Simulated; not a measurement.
**Vibrations of species on Ti(0001)**

Aim: bond lengths and vibrational modes of species bound on Ti(0001).

Method: DFT PBE, scalar-relativistic, plane waves, PAW; PAW set soft_1.

Most raw output is cut from this account.

## (1) The bulk crystal behind the slab

The structure is hexagonal, space group P6_3/mmc (No. 194). Conventional cell: a = 2.940 Å, b = 2.940 Å, c = 4.650 Å, α = 90.00°, β = 90.00°, γ = 120.00°. Nearest to Ti lie 12 Ti at 2.88 to 2.94 Å.

## (2) Relaxation of the host

The host crystal is relaxed at the same level, and its volume sets the scale of the cells that follow.

input.yaml

```yaml
crystal:
  lattice:
    - [2.94, 0.0, 0.0]
    - [-1.47, 2.5461146871, 0.0]
    - [0.0, 0.0, 4.65]
  atoms:
    - { symbol: Ti, position: [0.3333333333, 0.6666666667, 0.25] }
    - { symbol: Ti, position: [0.6666666667, 0.3333333333, 0.75] }
kpoints:
  mp_grid: { grid: [21, 21, 12] }
hamiltonian:
  xc: pbe
  pseudopotentials: { kind: paw, paw: { folder: soft_1 } }
scf:
  occupations: { method: methfessel_paxton, width: 0.15 }
output:
  forces: true
  stress: true
  eigenvalues: true
relax:
  adjacent_minimum: "off"
  f_tol: 0.002
  max_steps: 60
  cell: { stress_tol: 0.02 }
```

On the command line:

```
dft run input.yaml --threads 8 --pin off --max-ram 20480MiB --backend cpu --events-out ev --progress --plain --runs-dir out
```

The job ended after 9 s (8 threads of Arm Neoverse N1, shared host; peak memory 0.5 GiB; 65 s of CPU time).

Little changed from the start: no atom moved by 0.005 Å and no cell edge by 0.1 %.

This step gave:

```yaml
pressure: -7.92e-4 GPa
volume_per_atom: 17.38 Å³
gap_on_the_k_mesh: 0 eV
```

The forces vanish by symmetry.

## (3) Letting the atoms settle: H at the hcp hollow site, 1 monolayer

The slab carries H at the hcp hollow site, 1 monolayer. The typed slab is scaled evenly to the volume of the relaxed bulk, at the typed c/a. The lowest layers are held, and the other atoms relax. The program lengthens the typed cell of 22.5 Å along the normal to 38.8 Å, as its cut-off of the electrostatics needs, and moves no atom.

System of this step: H at the hcp hollow site, 1 monolayer on Ti(0001). The cell holds 5 atoms: 4 Ti and 1 H. Cell: a = 2.939 Å, b = 2.939 Å, c = 38.844 Å, α = 90.0°, β = 90.0°, γ = 60.0°. It derives from Ti. Vacuum lies along c.

input.yaml

```yaml
crystal:
  lattice:
    - [2.9388869341, 0.0, 0.0]
    - [1.469443467, 2.5451460584, 0.0]
    - [0.0, 0.0, 22.5164721737]
  atoms:
    - { symbol: Ti, position: [0.666667, 0.666667, 0.332963] }
    - { symbol: Ti, position: [0.0, 0.0, 0.436182] }
    - { symbol: Ti, position: [0.666667, 0.666667, 0.539401] }
    - { symbol: Ti, position: [0.0, 0.0, 0.642619] }
    - { symbol: H, position: [0.666667, 0.666667, 0.667037] }
  periodic: [true, true, false]
kpoints:
  mp_grid: { grid: [12, 12, 1] }
hamiltonian:
  xc: pbe
  pseudopotentials: { kind: paw, paw: { folder: soft_1 } }
scf:
  occupations: { method: methfessel_paxton, width: 0.15 }
output:
  forces: true
  eigenvalues: true
relax:
  adjacent_minimum: "off"
  f_tol: 0.003
  max_steps: 120
  constraints: [{ sites: [0, 1] }]
```

Wall time 30 s (8 threads); peak memory 0.81 GiB; 3.8 min of CPU time.

The steps of the relaxation:

```
step  energy less that of the first step (eV)  largest force component (eV/Å)
   1                                   0.0000                          1.3513
   2                                  -0.2751                          0.5211
   3                                  -0.3215                          0.1894
   4                                  -0.3289                          0.0276
   5                                  -0.3289                          0.0030
   6                                  -0.3289                          0.0030
   7                                  -0.3289                          0.0001
```

Forces are held to the 6 operations that the run works with; a distortion that breaks them can't arise in this run.

The atoms that moved most (Å):

```
atom     dx     dy     dz  length
  H5  0.000  0.000  0.453   0.453
 Ti3  0.000  0.000  0.064   0.064
```

Final coordinates:

```xyz
5
Lattice="2.9389 0.0000 0.0000 1.4694 2.5451 0.0000 0.0000 0.0000 38.8443" Properties=species:S:1:pos:R:3
Ti    2.9389    1.6968    7.4972
Ti    0.0000    0.0000    9.8213
Ti    2.9389    1.6968   12.2093
Ti    0.0000    0.0000   14.4695
H     2.9389    1.6968   15.4719
```

The largest force component left on a free atom is 0.055 meV/Å.

## (4) Modes of the chosen sites: H at the hcp hollow site, 1 monolayer

Only 2 sites are displaced (1 Ti and 1 H), with their periodic images, and all others stay at rest. This gives the modes that are localised on these sites for less work than the whole matrix.

input.yaml, the sections that differ from step 3:

```yaml
crystal:
  lattice:
    - [2.938884229, 0.0, 0.0]
    - [1.4694421145, 2.5451484011, 0.0]
    - [0.0, 0.0, 38.8443358499]
  atoms:
    - { symbol: Ti, position: [0.6666666667, 0.6666666667, 0.1930050279] }
    - { symbol: Ti, position: [0.0, 0.0, 0.252836859] }
    - { symbol: Ti, position: [0.6666666667, 0.6666666667, 0.3143132081] }
    - { symbol: Ti, position: [0.0, 0.0, 0.3725002543] }
    - { symbol: H, position: [0.6666666667, 0.6666666667, 0.398305054] }
  periodic: [true, true, false]
output:
  eigenvalues: true
phonons:
  method: fd
  supercell: [1, 1, 1]
  displaced_sites: [3, 4]
  rigid_motions: translations
# kpoints, hamiltonian, scf: as in step 3
# relax: removed
```

Wall time 41 s (8 threads); peak memory 0.88 GiB.

The other atoms of the cell are at rest; shares are of the kinetic energy, a minus sign marks an imaginary mode, and where like sites share a mode the one named is one choice of several. Modes of the displaced sites:

```
mode  frequency (cm⁻¹)  share of Ti (%)  share of H (%)  site with the largest share  its share (%)
   1              80.8               98               2                          Ti4             98
   2              80.8               98               2                          Ti4             98
   3             166.4               98               2                          Ti4             98
   4             997.5                2              98                           H5             98
   5            1030.8                2              98                           H5             98
   6            1030.8                2              98                           H5             98
```

The same force constants with another mass on the added atoms, against the natural mean mass; listed are the real modes with at least half of their motion on these atoms, followed through small steps of mass, less those that pass through avoided crossings, where the squared overlap of new and old mass-weighted patterns is under 0.8. Modes after a change of mass:

```
substitution  mode  frequency (cm⁻¹)  after (cm⁻¹)  ratio
     D for H     4             997.5         712.4    1.4
     D for H     5            1030.8         737.3  1.398
     D for H     6            1030.8         737.3  1.398
```

The highest mode of the block lies at 1030.8 cm⁻¹; the acoustic sum rule moved it by 0.0 cm⁻¹.

## (5) Letting the atoms settle: H at the hcp hollow site, 0.5 monolayer

The slab carries H at the hcp hollow site, 0.5 monolayer. The typed slab is scaled evenly to the volume of the relaxed bulk, at the typed c/a. The lowest layers are held, and the other atoms relax. The program lengthens the typed cell of 22.5 Å along the normal to 38.8 Å, as its cut-off of the electrostatics needs, and moves no atom.

System of this step: H at the hcp hollow site, 0.5 monolayer on Ti(0001). The cell holds 9 atoms: 8 Ti and 1 H. Its edges and angles: a = 5.878 Å, b = 2.939 Å, c = 38.844 Å, α = 90.0°, β = 90.0°, γ = 60.0°. It derives from Ti. Vacuum lies along c.

input.yaml

```yaml
crystal:
  lattice:
    - [5.8777738682, 0.0, 0.0]
    - [1.469443467, 2.5451460584, 0.0]
    - [0.0, 0.0, 22.5164721737]
  atoms:
    - { symbol: Ti, position: [0.833333, 0.666667, 0.332963] }
    - { symbol: Ti, position: [0.333333, 0.666667, 0.332963] }
    - { symbol: Ti, position: [0.0, 0.0, 0.436182] }
    - { symbol: Ti, position: [0.5, 0.0, 0.436182] }
    - { symbol: Ti, position: [0.833333, 0.666667, 0.539401] }
    - { symbol: Ti, position: [0.333333, 0.666667, 0.539401] }
    - { symbol: Ti, position: [0.0, 0.0, 0.642619] }
    - { symbol: Ti, position: [0.5, 0.0, 0.642619] }
    - { symbol: H, position: [0.333333, 0.666667, 0.667037] }
  periodic: [true, true, false]
kpoints:
  mp_grid: { grid: [6, 12, 1] }
hamiltonian:
  xc: pbe
  pseudopotentials: { kind: paw, paw: { folder: soft_1 } }
scf:
  occupations: { method: methfessel_paxton, width: 0.15 }
output:
  forces: true
  eigenvalues: true
relax:
  adjacent_minimum: "off"
  f_tol: 0.003
  max_steps: 120
  constraints: [{ sites: [0, 1, 2, 3] }]
```

Run time: 3.2 min. Hardware: 8 threads; peak memory 1.9 GiB.

The steps of the relaxation:

```
step  energy less that of the first step (eV)  largest force component (eV/Å)
   1                                   0.0000                          1.2267
   2                                  -0.3100                          0.5780
   3                                  -0.4017                          0.1917
   4                                  -0.4168                          0.0420
   5                                  -0.4176                          0.0163
   6                                  -0.4177                          0.0116
   7                                  -0.4177                          0.0059
   8                                  -0.4177                          0.0004
```

The run keeps the 2 symmetry operations that it works with, so distortions that break them were not tested.

The atoms that moved most (Å):

```
atom      dx      dy      dz  length
  H9   0.014  -0.008   0.490   0.490
 Ti5  -0.024   0.014   0.120   0.123
 Ti8  -0.068   0.040  -0.021   0.082
 Ti7   0.056  -0.032  -0.035   0.073
 Ti6  -0.001   0.001   0.044   0.044
```

The largest force component left on a free atom is 0.36 meV/Å.

## (6) Force constants among chosen sites: H at the hcp hollow site, 0.5 monolayer

Only 3 sites are displaced (2 Ti and 1 H), with their periodic images, and all others stay at rest. This gives the modes that are localised on these sites for less work than the whole matrix.

input.yaml

```yaml
crystal:
  lattice:
    - [5.8777698106, -2.3427e-06, 0.0]
    - [1.4694414382, 2.5451472297, 0.0]
    - [0.0, 0.0, 38.8443358499]
  atoms:
    - { symbol: Ti, position: [0.833333, 0.666667, 0.1930050279] }
    - { symbol: Ti, position: [0.333333, 0.666667, 0.1930050279] }
    - { symbol: Ti, position: [0.0, 0.0, 0.252836859] }
    - { symbol: Ti, position: [0.5, 0.0, 0.252836859] }
    - { symbol: Ti, position: [0.8279967073, 0.6720032927, 0.3157632078] }
    - { symbol: Ti, position: [0.3331082865, 0.6668917135, 0.3137956629] }
    - { symbol: Ti, position: [0.0126431996, -0.0126431996, 0.3715966427] }
    - { symbol: Ti, position: [0.4844774634, 0.0155225366, 0.3719577998] }
    - { symbol: H, position: [0.3366166595, 0.6633833405, 0.3992584807] }
  periodic: [true, true, false]
kpoints:
  mp_grid: { grid: [6, 12, 1] }
hamiltonian:
  xc: pbe
  pseudopotentials: { kind: paw, paw: { folder: soft_1 } }
scf:
  occupations: { method: methfessel_paxton, width: 0.15 }
output:
  eigenvalues: true
phonons:
  method: fd
  supercell: [1, 1, 1]
  displaced_sites: [6, 7, 8]
  rigid_motions: translations
```

It took 6.1 min on 8 threads; peak memory 2.3 GiB.

The other atoms of the cell are at rest; shares are of the kinetic energy, a minus sign marks an imaginary mode, and where like sites share a mode the one named is one choice of several. Modes of the displaced sites:

```
mode  frequency (cm⁻¹)  share of Ti (%)  share of H (%)  site with the largest share  its share (%)
   1              81.6               99               1                          Ti8             57
   2              82.4               99               1                          Ti8             52
   3             163.4               99               1                          Ti8             51
   4             171.9               99               1                          Ti8             54
   5             178.7              100               0                          Ti7             58
   6             209.9              100               0                          Ti7             58
   7             978.2                2              98                           H9             98
   8            1016.2                1              99                           H9             99
   9            1025.2                2              98                           H9             98
```

The same force constants with another mass on the added atoms, against the natural mean mass; listed are the real modes with at least half of their motion on these atoms, followed through small steps of mass, less those that pass through avoided crossings, where the squared overlap of new and old mass-weighted patterns is under 0.8. Modes after a change of mass:

```
substitution  mode  frequency (cm⁻¹)  after (cm⁻¹)  ratio
     D for H     7             978.2         698.6    1.4
     D for H     8            1016.2         724.4  1.403
     D for H     9            1025.2         731.3  1.402
```

The highest mode of the block lies at 1025.2 cm⁻¹; the acoustic sum rule moved it by 0.0 cm⁻¹.

## (7) Letting the atoms settle: H at the hcp hollow site, 0.25 monolayer

The slab carries H at the hcp hollow site, 0.25 monolayer. The typed slab is scaled evenly to the volume of the relaxed bulk, at the typed c/a. The lowest layers are held, and the other atoms relax. The program lengthens the typed cell of 22.5 Å along the normal to 38.8 Å, as its cut-off of the electrostatics needs, and moves no atom.

System of this step: H at the hcp hollow site, 0.25 monolayer on Ti(0001). The cell holds 17 atoms: 16 Ti and 1 H. Its edges and angles: a = 5.878 Å, b = 5.878 Å, c = 38.844 Å, α = 90.0°, β = 90.0°, γ = 60.0°. It derives from Ti. Vacuum lies along c.

input.yaml

```yaml
crystal:
  lattice:
    - [5.8777738682, 0.0, 0.0]
    - [2.9388869341, 5.0903021131, 0.0]
    - [0.0, 0.0, 22.5164721737]
  atoms:
    - { symbol: Ti, position: [0.833333, 0.333333, 0.332963] }
    - { symbol: Ti, position: [0.333333, 0.333333, 0.332963] }
    - { symbol: Ti, position: [0.833333, 0.833333, 0.332963] }
    - { symbol: Ti, position: [0.333333, 0.833333, 0.332963] }
    - { symbol: Ti, position: [0.0, 0.0, 0.436182] }
    - { symbol: Ti, position: [0.5, 0.0, 0.436182] }
    - { symbol: Ti, position: [0.0, 0.5, 0.436182] }
    - { symbol: Ti, position: [0.5, 0.5, 0.436182] }
    - { symbol: Ti, position: [0.833333, 0.333333, 0.539401] }
    - { symbol: Ti, position: [0.333333, 0.333333, 0.539401] }
    - { symbol: Ti, position: [0.833333, 0.833333, 0.539401] }
    - { symbol: Ti, position: [0.333333, 0.833333, 0.539401] }
    - { symbol: Ti, position: [0.0, 0.0, 0.642619] }
    - { symbol: Ti, position: [0.5, 0.0, 0.642619] }
    - { symbol: Ti, position: [0.0, 0.5, 0.642619] }
    - { symbol: Ti, position: [0.5, 0.5, 0.642619] }
    - { symbol: H, position: [0.333333, 0.333333, 0.667037] }
  periodic: [true, true, false]
kpoints:
  mp_grid: { grid: [6, 6, 1] }
hamiltonian:
  xc: pbe
  pseudopotentials: { kind: paw, paw: { folder: soft_1 } }
scf:
  occupations: { method: methfessel_paxton, width: 0.15 }
output:
  forces: true
  eigenvalues: true
relax:
  adjacent_minimum: "off"
  f_tol: 0.003
  max_steps: 120
  constraints: [{ sites: [0, 1, 2, 3, 4, 5, 6, 7] }]
```

Wall time 3.6 min (8 threads); peak memory 3.7 GiB.

[end of part 1 of 2]

[Logs are printed without paths, hosts, clocks, repeated set-up lines and the standing remarks that a program may print on its own settings, such as how far it seeks lower states.]

[Hosts, paths, dates, database ids (printed as entryN), source tags and the programs' standing remarks are cut or masked in the printed files.]
